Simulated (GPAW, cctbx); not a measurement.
## Reading charge transfer from structure factors

NaHI2, R-3m (no. 166), a = 4.9852 Å, b = 4.9852 Å, c = 21.1198 Å, α = 90.00°, β = 90.00°, γ = 120.00°.

| atom | mult. | x | y | z |
| --- | --- | --- | --- | --- |
| I1 | 6 | 1/3 | 2/3 | 0.2577 |
| Na1 | 3 | 0 | 0 | 0 |
| H1 | 3 | 1/3 | 2/3 | 1/6 |

The start was made by putting kin elements into a known structure type; the compound need not exist, or be stable, in this form.

Absolute values of the static structure factors of the conventional cell from DFT (PBE, GPAW) against free spherical atoms, in electrons:

| hkl | d (Å) | free atoms | crystal |
| --- | --- | --- | --- |
| 003 | 7.040 | 72.31 | 72.39 |
| 101 | 4.230 | 215.52 | 216.13 |
| 1 0 -2 | 3.996 | 148.06 | 148.21 |
| 006 | 3.520 | 236.78 | 237.64 |
| 104 | 3.342 | 151.62 | 151.91 |
| 1 0 -5 | 3.019 | 282.13 | 282.36 |
| 110 | 2.493 | 280.19 | 279.98 |
| 107 | 2.473 | 188.33 | 188.18 |
| 113 | 2.350 | 59.28 | 58.90 |
| 009 | 2.347 | 82.11 | 82.84 |

**Question.** Which way does charge move, and which reflections show it best?

Project each element's phase sum on the total phase. At low angle |F| should rise if density moves to atoms that scatter in phase and fall if it moves to atoms that scatter against it.

| hkl | I in phase | Na in phase | H in phase | change (e) | (%) |
| --- | --- | --- | --- | --- | --- |
| 003 | +0.9 | +3.0 | -3.0 | +0.07 | +0.1 |
| 101 | +5.0 | -3.0 | +3.0 | +0.60 | +0.3 |
| 1 0 -2 | +2.5 | +3.0 | +3.0 | +0.15 | +0.1 |
| 006 | +5.7 | -3.0 | -3.0 | +0.86 | +0.4 |
| 104 | +3.9 | -3.0 | -3.0 | +0.29 | +0.2 |
| 1 0 -5 | +5.8 | +3.0 | -3.0 | +0.23 | +0.1 |
| 110 | +6.0 | +3.0 | +3.0 | -0.21 | -0.1 |
| 107 | +3.9 | +3.0 | -3.0 | -0.15 | -0.1 |

Low-angle reflections that set elements apart and change by more than 0.05 e: 003, 101, 006, 104, 1 0 -5 and 107. The real-space density gives Voronoi charges I -0.12, Na +0.20, H +0.04 e. The signs that these charges predict hold for 101, 006, 104 and 1 0 -5 and fail for 003 and 107, so the simple rule can't give the direction here. The reflections see the density near the nuclei and the atoms' change of size and shape; Voronoi cells count what crosses the midplanes.

Run times and hardware (NaHI2), on shared hosts:

| program | run | level | atoms | k-mesh | cutoff | hardware | wall time |
| --- | --- | --- | --- | --- | --- | --- | --- |
| GPAW | relaxation | PBE | 4 | 4×4×4 | 670 eV | 4 MPI ranks of Arm Neoverse N1 | 4.5 min |
| GPAW | SCF and density | PBE | 4 | 5×5×5 | 550 eV | 4 MPI ranks of Arm Neoverse N1 | 31 s |
| cctbx | structure factors | – | – | – | – | 1 thread of Arm Neoverse N1 | 0.46 s |

Each time is that of one step. Some steps read the files of earlier runs, which need not all be listed here.
